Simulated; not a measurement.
```
! title: 5-layer 1T-SnSTe (AA) in a perpendicular field
! method: plane-wave DFT, PBE-D3(BJ), built-in PAW (and 2 further levels or steps)
! program: unnamed code
! settings of one run: cutoff 420 eV, 12×12×1 k-mesh, Fermi-Dirac occupations, smearing width 0.05 eV, 5 layers, stack 5-layer 1T-SnSTe (AA), PAW set soft 2
! cost: 10 runs, 71 min in all on 4 threads of Arm Neoverse N1, shared host (the runs of this entry)
! notes: The program’s warnings: xc potential rough in thin density. There is no gap over 0.03 eV, with or without the field. Spin-orbit coupling is left out, which matters for the bands of elements this heavy.
! gap without field: none
! work function, upper face: 5.52 eV
! step between the vacuum levels: 0.777 eV
! equivalent conductor thickness, atoms held: 30.3 Å
! equivalent conductor thickness, atoms relaxed: 30.3 Å
CELL_PARAMETERS angstrom
3.85202 0.00000 0.00000
-1.92601 3.33595 0.00000
0.00000 0.00000 46.09939
ATOMIC_POSITIONS crystal
Te 0.66667 0.33333 0.19523
Sn 0.00000 0.00000 0.23627
S 0.33333 0.66667 0.26759
Te 0.66667 0.33333 0.32960
Sn 0.00000 0.00000 0.37070
S 0.33333 0.66667 0.40222
Te 0.66667 0.33333 0.46367
Sn 0.00000 0.00000 0.50481
S 0.33333 0.66667 0.53632
Te 0.66667 0.33333 0.59795
Sn 0.00000 0.00000 0.63899
S 0.33333 0.66667 0.67049
Te 0.66667 0.33333 0.73244
Sn 0.00000 0.00000 0.77370
S 0.33333 0.66667 0.80477
```

[Logs are printed without paths, hosts, clocks, repeated set-up lines and the standing remarks that a program may print on its own settings, such as how far it seeks lower states.]

[Hosts, paths, dates, database ids (printed as entryN), source tags and the programs' standing remarks are cut or masked in the printed files.]

[Maps of the electrostatic potential energy from the program leave out the sawtooth potential of an applied field or a dipole correction, so their vacuum need not be flat; planar profiles and work functions include it.]
